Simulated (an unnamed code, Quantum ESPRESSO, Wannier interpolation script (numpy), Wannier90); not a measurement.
# Berry curvature and Hall response of 1T ScF2 monolayer, part 3 of 3

How large a transverse current does the Berry curvature of 1T ScF2 monolayer drive, and how does it follow the filling?

Quantum ESPRESSO and Wannier90; PBE, plane waves, spinors with spin–orbit coupling; Wannier interpolation.

So far. Step 4 (SCF on spinors): The run ends ferromagnetic, in the typed pattern.

### 11. Interpolation on dense meshes

Level of this step: Wannier interpolation of PBE plane-wave DFT on spinors with spin-orbit coupling, PseudoDojo norm-conserving fully relativistic potentials; rigid bands, intrinsic parts; majority spin along the axis (Wannier interpolation script (numpy)).

The Berry curvature peaks sharply where spin–orbit coupling splits states near the Fermi energy, so the sum is repeated on finer meshes, and a temperature smooths the occupation step.

A script takes Wannier90's subspace and gauge as they are, with no iterations of its own, and reads the exact spin matrices. Pairs of states closer than 0.02 eV are damped in the spin and orbital sums (the key broadening serves the optics alone). Meshes are rounded to multiples of the Wannier mesh, and the results are averaged over the point group, which imposes its zeros and equalities. The cell holds 15.6 Å along the normal, vacuum included. Logs give S/cm of that cell; tables and results give the sheet's conductance, and components with a current or field along the normal have no meaning. The axis is that of the majority spin, which the programs print as a positive magnetization.

berry.in

```
seed = w
model = wannier90
reduce_mesh = true
fermi_energy = 0.99172
temperature = 100
threads = 4
electrons = 17
moments = 0.000 -0.000 0.514  -0.000 0.000 0.030  -0.000 0.000 0.030
meshes = 60 60 1  125 125 1  190 190 1
outer_window = -26.08 23.11
frozen_window = -26.08 3.24
broadening = 0.2
plane = -0.5 -0.5 -0.0  1 0 0  0 1 0
plane_points = 61
node_window = 0.2
node_mesh = 14
```

Launch:

```console
$ python berry.py berry.in
```

The program printed:

```text
Wannier interpolation of Berry-phase quantities

 bands 94, functions 28, k-points 25 (5 5 1), neighbours 8
 states in the outer window: 84 to 93; frozen: 22 to 26
 subspace: Omega_I = 25.7874 A^2 [...]; least singular value of the projections 1.14e-12; [...]; share on the trial orbitals 0.9519
 total spread 34.9519 A^2
   n      centre (A)                     spread (A^2)
   1    0.0000    0.0000    7.8099     3.7620
   2    0.0000    0.0000    7.8100     3.9378
   3    0.0000    0.0000    7.8100     1.0874
   4    0.0000    0.0000    7.8100     1.0983
   5   -0.0128    0.0049    7.8099     1.8213
   6   -0.0033    0.0117    7.8100     1.9881
[...]
sums are averaged over 12 operations of the point group (6 with time reversal)
 Fermi level of the model for 17 electrons at 100 K: 1.0299 eV (+38 meV from the typed one)
 model ready after 1 s

 anomalous Hall conductivity at the Fermi level (S/cm)
   mesh            T = 0: yz          zx          xy    |  T: yz          zx          xy       seconds   points summed
   60   60    1          0.0         0.0         2.7  |         0.0         0.0         2.9       1.4      3600
  125  125    1          0.0         0.0         2.1  |         0.0         0.0         2.3       0.7      1625
  190  190    1          0.0         0.0         2.0  |         0.0         0.0         2.3       1.4      3500
 mesh 60 60 1: spin Hall z:xy x:yz y:zx      -0.3       0.3       0.2; orbital     148.0     -44.4    -296.0; Nernst   0.000   0.000  -0.019
 mesh 125 125 1: spin Hall z:xy x:yz y:zx      -0.3       0.3       0.1; orbital     148.2     -44.4    -296.2; Nernst   0.000   0.000  -0.021
 mesh 190 190 1: spin Hall z:xy x:yz y:zx      -0.3       0.3       0.1; orbital     148.4     -44.4    -296.4; Nernst   0.000   0.000  -0.021
 largest part removed by the averaging on the shifted mesh 60 60 1 (noise of model and mesh): ahc 0, shc 0, ohc 1

 at the Fermi level, T = 100 K: states below 17.000, density of states 1.220 /eV a cell
 anomalous Nernst conductivity yz zx xy (A/(m K)):     0.000     0.000    -0.021
 plasma energies xx yy zz (eV):    0.952    0.952    0.000
 spin moment of the model (muB):    0.000    0.000    0.913
 orbital moment about the atoms (muB):   0.0000   0.0000  -0.0140
 spin Hall conductivity ((hbar/e) S/cm); rows current, columns field
   x        -0.6        0.0        0.0
             0.0        0.6        0.3
             0.0       -0.1        0.0
   y         0.0        0.6       -0.3
             0.6        0.0        0.0
             0.1        0.0        0.0
   z         0.0       -0.3        0.0
             0.3        0.0        0.0
             0.0        0.0        0.0
 orbital (atom-centred) Hall conductivity ((hbar/e) S/cm); rows current, columns field
   x        93.0        0.0        0.0
             0.0      -93.0      -44.4
             0.0      296.4        0.0
   y         0.0      -93.0       44.4
           -93.0        0.0        0.0
          -296.4        0.0        0.0
   z         0.0      148.4        0.0
          -148.4        0.0        0.0
             0.0        0.0        0.0
[...]
curvature map on 61 x 61 points: largest |Omega| x y z (A^2)        0.1        0.1        2.2

 touching points of neighbouring bands within 0.2 eV: 0 found (0 s; the search isn't exhaustive)
    k (fractional)              lower band  E-EF (eV)  Chern number

 done after 7 s
```

It took 6.9 s on 4 threads of Arm Neoverse V1, shared host; peak memory 0.2 GiB; 18 s of CPU time.

Counting electrons on the dense mesh moves the Fermi energy by +38 meV from the typed one; the mesh and smearing of the self-consistent run and the miss of the model all enter. All sums of the script use the moved value.

The model follows the run's bands within 1.5 eV of the Fermi energy to 36 meV r.m.s. and 203 meV at worst, inside the 50 and 400 meV that were set as limits.

On the meshes from coarse to fine the Hall conductance at 100 K reads 0.012, 0.009 and 0.009 e²/h. The value is small.

On the meshes from coarse to fine the spin Hall component z:xy at 100 K reads -0.001, -0.001 and -0.001 (hbar/e) e²/h. The value is small.

T = 100 K, mesh [190, 190, 1]. Anomalous Hall conductivity, xy against shift of the Fermi energy, zero at the neutral filling:

| shift of the Fermi energy (eV) | anomalous Hall conductivity, xy (e²/h) |
| --- | --- |
| -1.50 | -0.002 |
| -1.40 | -0.002 |
| -1.35 | -0.002 |
| -1.25 | -0.002 |
| -1.20 | -0.002 |
| -1.10 | -0.002 |
| -1.00 | -0.002 |
| -0.95 | -0.002 |
| -0.85 | -0.002 |
| -0.75 | -0.002 |
| -0.70 | -0.002 |
| -0.60 | -0.003 |
| -0.55 | -0.003 |
| -0.45 | -0.004 |
| -0.35 | -0.006 |
| -0.30 | -0.007 |
| -0.20 | -0.008 |
| -0.10 | -0.005 |
| -0.05 | -0.001 |
| 0.00 | 0.009 |
| 0.05 | 0.049 |
| 0.10 | 0.466 |
| 0.20 | -0.513 |
| 0.30 | -0.042 |
| 0.35 | -0.016 |
| 0.45 | 0.122 |
| 0.55 | 0.595 |
| 0.60 | 0.481 |
| 0.70 | 0.129 |
| 0.75 | 0.452 |
| 0.85 | -0.22 |
| 0.95 | -0.18 |
| 1.00 | -0.371 |
| 1.10 | 0.123 |
| 1.20 | 0.61 |
| 1.25 | 0.972 |
| 1.35 | 0.739 |
| 1.40 | 0.714 |
| 1.50 | 0.554 |

T = 100 K, mesh [190, 190, 1]. The spin Hall conductivity, z:xy by shift of the Fermi energy, zero at the neutral filling:

| shift of the Fermi energy (eV) | spin Hall conductivity, z:xy ((hbar/e) e²/h) |
| --- | --- |
| -1.50 | 0.002 |
| -1.35 | 0.002 |
| -1.20 | 0.002 |
| -1.05 | 0.002 |
| -0.95 | 0.002 |
| -0.80 | 0.002 |
| -0.65 | 0.002 |
| -0.50 | 0.002 |
| -0.35 | 0.004 |
| -0.20 | 0.005 |
| -0.05 | 0.003 |
| 0.00 | -0.001 |
| 0.05 | -0.017 |
| 0.20 | 0.204 |
| 0.35 | 0.006 |
| 0.50 | 0.002 |
| 0.65 | 0.002 |
| 0.80 | 0.002 |
| 0.95 | 0.072 |
| 1.05 | 0.181 |
| 1.20 | 0.248 |
| 1.35 | 0.213 |
| 1.50 | 0.271 |

Sign(Ω) log10(1 + |Ω|/Å²), Ω along z of the filled states over k along [1.0, 0.0, 0.0] and k along [0.0, 1.0, 0.0].

Values, 12 rows by 16 columns, each cell a mean:
```
-0.048 -0.034  0.005  0.057  0.092  0.043  0.003 -0.029 -0.037 -0.024  0.002  0.059  0.112  0.043  0.003 -0.036
-0.015 -0.028 -0.008  0.026  0.050  0.041  0.022  0.009  0.002  0.002  0.002  0.017  0.142  0.103  0.052  0.013
 0.057  0.013  0.003  0.010  0.003 -0.016 -0.020 -0.003  0.021  0.035  0.043  0.063  0.139  0.085  0.179  0.099
 0.085  0.057  0.018 -0.010 -0.060 -0.094 -0.112 -0.098 -0.070 -0.007  0.046  0.087  0.072  0.041  0.042  0.073
 0.004  0.019  0.019 -0.016 -0.095 -0.140 -0.171 -0.070 -0.106 -0.121 -0.050  0.027  0.043  0.027  0.002 -0.003
-0.045 -0.030 -0.001  0.001 -0.072 -0.205 -0.225 -0.168 -0.129 -0.183 -0.128 -0.055  0.020  0.026 -0.005 -0.038
-0.041 -0.043 -0.018  0.006 -0.015 -0.104 -0.253 -0.197 -0.146 -0.114 -0.161 -0.120 -0.020  0.030  0.019 -0.019
 0.003 -0.012  0.003  0.023  0.023 -0.019 -0.103 -0.136 -0.079 -0.111 -0.099 -0.128 -0.046  0.032  0.047  0.026
 0.056  0.027  0.042  0.083  0.083  0.031 -0.005 -0.050 -0.080 -0.102 -0.108 -0.095 -0.025  0.039  0.077  0.081
 0.073  0.148  0.080  0.168  0.092  0.040  0.009  0.003  0.002 -0.010 -0.024 -0.014  0.010  0.033  0.046  0.057
 0.003  0.015  0.083  0.159  0.060  0.027 -0.011 -0.023 -0.004  0.025  0.045  0.045  0.028  0.016  0.011  0.004
-0.036 -0.017  0.020  0.111  0.079  0.028 -0.016 -0.044 -0.038 -0.005  0.035  0.089  0.060  0.021 -0.014 -0.035
```
Columns: k along [1.0, 0.0, 0.0] from -0.5 to 0.5; rows upwards: k along [0.0, 1.0, 0.0] from -0.5 to 0.5.

### 12. Spin Hall conductivity by postw90

postw90 gives one component by its own formula, as a check of size and sign.

w.win

```
(the same file with)
berry = true
berry_task = shc
shc_method = qiao
berry_kmesh = 55 55 1
shc_alpha = 1
shc_beta = 2
shc_gamma = 3
kubo_adpt_smr = false
kubo_smr_fixed_en_width = 0.02
fermi_energy_min = -0.0083
fermi_energy_max = 1.9917
fermi_energy_step = 0.1
```

Launch:

```console
$ OMP_NUM_THREADS=1 mpirun -n 4 postw90.x w > shc.out
```

The program printed:

```text
[excerpt: banners, tables of k-points and intermediate centres left out]
                                    SYSTEM
                                    ------
                              Lattice Vectors (Ang)
                    a_1     3.216297  -0.000000   0.000000
                    a_2    -1.608148   2.785395   0.000000
                    a_3     0.000000   0.000000  15.620000
                   Unit Cell Volume:     139.93422  (Ang^3)
                        Reciprocal-Space Vectors (Ang^-1)
                    b_1     1.953546   1.127881  -0.000000
                    b_2     0.000000   2.255761  -0.000000
                    b_3    -0.000000  -0.000000   0.402253
 *----------------------------------------------------------------------------*
 |   Site       Fractional Coordinate          Cartesian Coordinate (Ang)     |
 +----------------------------------------------------------------------------+
 | sc   1   0.00000   0.00000   0.50000   |    0.00000   0.00000   7.81000    |
 | f    1   0.33333   0.66667   0.57413   |   -0.00000   1.85693   8.96786    |
 | f    2   0.66667   0.33333   0.42587   |    1.60815   0.92846   6.65214    |
 *----------------------------------------------------------------------------*
 *-------------------------------- POSTW90 -----------------------------------*
 |  Number of Wannier Functions               :                28             |
 |  Number of electrons per state             :                 1             |
 |  Scissor shift applied to conduction bands :             0.000             |
 |  Number of valence bands                   :       not defined             |
 |  Fermi energy     :      21 steps from   -0.008 to    1.992 eV             |
 |  Output verbosity (1=low, 5=high)          :                 1             |
[... cut ...]
 | Completeness relation is fully satisfied [Eq. (B1), PRB 56, 12847 (1997)]  |
 +----------------------------------------------------------------------------+
 |                  b_k Vectors (Ang^-1) and Weights (Ang^2)                  |
 |                  ----------------------------------------                  |
 |            No.         b_k(x)      b_k(y)      b_k(z)        w_b           |
 |            ---        --------------------------------     --------        |
 +----------------------------------------------------------------------------+
 |                           b_k Directions (Ang^-1)                          |
 |                           -----------------------                          |
 |            No.           x           y           z                         |
 |            ---        --------------------------------                     |
 +----------------------------------------------------------------------------+
 Reading restart information from file w.chk :
 written on   at 21:34:03 ... done
 Reading overlaps from w.mmn in get_AA_R
 Computed and read Wannier centres different. This can happen for guiding_centres=T
 Reading spin matrices from w.spn in get_SS_R : Created
 Reading spin matrices from w.spn in get_SHC_R : Created
 Reading overlaps from w.mmn in get_SHC_R
 Properties calculated in module  b e r r y
   * Spin Hall Conductivity
     Qiao's SHC (Phys.Rev.B 98.214402)
     Fermi energy scan
 Calculation started
 Interpolation grid: 55 55 1
 Using fixed smearing
       fixed smearing width    0.020 eV
 Output data files related to Spin Hall conductivity:
   * w-shc-fermiscan.dat
 All done: postw90 exiting
```

T = 0 K, mesh [55, 55, 1]. Table of spin Hall conductivity, z:xy by shift of the Fermi energy, zero at the Fermi energy typed for the model:

| shift of the Fermi energy (eV) | spin Hall conductivity, z:xy ((hbar/e) e²/h) |
| --- | --- |
| -1.000 | 0.004 |
| -0.900 | 0.004 |
| -0.800 | 0.004 |
| -0.700 | 0.005 |
| -0.600 | 0.005 |
| -0.500 | 0.005 |
| -0.400 | 0.007 |
| -0.300 | 0.012 |
| -0.200 | 0.019 |
| -0.100 | 0.014 |
| 0.000 | -0.013 |
| 0.100 | -0.122 |
| 0.200 | -0.177 |
| 0.300 | 0.027 |
| 0.400 | -0.004 |
| 0.500 | -0.006 |
| 0.600 | -0.125 |
| 0.700 | 0.012 |
| 0.800 | 0.145 |
| 0.900 | -0.198 |
| 1.000 | 0.271 |

The scan is centred on the Fermi energy typed for the model. At zero temperature and on this coarse mesh it is a rough check: at zero shift it gives -0.013 against -0.001 from the script's dense sum, whose Fermi energy is moved by +38 meV.

### 13. Outcome

```
state                                                     : ferromagnetic
anomalous Hall conductivity at 100 K, σ_xy                : 0.009 e²/h
anomalous Nernst conductivity at 100 K                    : -0.032 nA/K, in doubt
spin Hall conductivity z:xy (spin:current,field) at 100 K : -0.001 (hbar/e) e²/h
Wannier functions                                         : 28, miss along the path 36 meV r.m.s. near the Fermi energy
```

At 100 K the intrinsic Hall conductivity of the sheet is 0.009 e²/h (in doubt, see below). The spin Hall conductivity z:xy is -0.001 (hbar/e) e²/h. In doubt: the Hall value (a trial orbital is missing at some k-point), the Nernst value (a trial orbital is missing at some k-point) and the spin Hall value (a trial orbital is missing at some k-point). A shift of the Fermi energy by ±0.1 eV moves the largest component between -0.005 and 0.466 e²/h, so doping, disorder or another functional can change it much. The curvature on the map reaches about 2.1 Å². In the results only the spin Hall component with the spin along the moments is given; where spin–orbit splittings are small, it also hangs on the damping of close pairs (0.02 eV here). Only the intrinsic part is computed; wherever there are carriers, scattering adds side-jump and skew parts of either sign. The typed magnetic state was kept; it was not shown to be the lowest, and a real sample may order otherwise. Without a Hubbard U, semilocal functionals describe the d shells of such compounds poorly.

[Logs and program files are shortened in this print: banners, set-up blocks, solver, clock and traceback lines can be left out without a mark of their own.]

[Logs are printed without paths, hosts, clocks, repeated set-up lines and the standing remarks that a program may print on its own settings, such as how far it seeks lower states.]

[Hosts, paths, dates, database ids (printed as entryN), source tags and the programs' standing remarks are cut or masked in the printed files.]

[Where a cell is said to come from a database of computed structures, the database is the Materials Project.]

[Lattice constants of own cells that a recipe calls measured were typed without a cited source.]

[This study's Quantum ESPRESSO runs used version 7.5.]
